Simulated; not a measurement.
# The potential step between two gates: 2H-MoS2 bilayer, 2H (AA')

Two oppositely charged gates put a neutral stack in a displacement field D. The voltage between them is D/ε₀ times an electrical distance, shorter than the real one because the stack screens.

**Method.** Plane waves with PAW datasets (the program's set soft_1), PBE-D3(BJ); isolated slab, charged sheets 5 Å from the outer atoms behind model barriers, atoms held. Voltages count from the uncharged case.

| run | D/ε₀ (V/nm) | step in an electron's potential, upper less lower gate (eV) |
| --- | --- | --- |
| run 1 | −1.810 | −1.614 |
| run 2 | 0.000 | 0.000 |
| run 3 | 0.905 | 0.807 |
| run 4 | 1.810 | 1.614 |
| run 5 | 2.714 | 2.421 |
| run 6 | 3.619 | ? |

Q: Estimate the withheld value from the rows shown.

A least-squares line through the 5 rows shown has slope 0.8919 and intercept 0.0000; no row lies more than 0.001 eV off it. The size of the slope, 0.892 nm, is the electrical distance; the sheets are 1.920 nm apart, and screening reaches beyond the outer atoms. At 3.619 it gives 0.8919 × 3.619 + 0.0000 = 3.228 eV, beyond the rows fitted. Rounding and scatter of the rows alone allow about ±0.001 eV there.

The run itself gives 3.228 eV: a miss of 0.000 eV, or 0.0 % of the value. Screening stays linear to within 1 % over this range.

Caveats: The gates are model sheets, not atoms.

Measured cost of this study's runs, whether or not they are used above (PBE-D3(BJ), MoS2, 6 atoms, cutoff 420 eV), all on 4 threads of Arm Neoverse V2, shared host:

| run | k-mesh | runs | wall time |
| --- | --- | --- | --- |
| cell relaxation | 12×12×1 | 1 | 32 s |
| SCF, bands and DOS | 30×30×1 | 3 | 54 to 68 s each |
| SCF and bands | 30×30×1 | 3 | 56 to 59 s each |
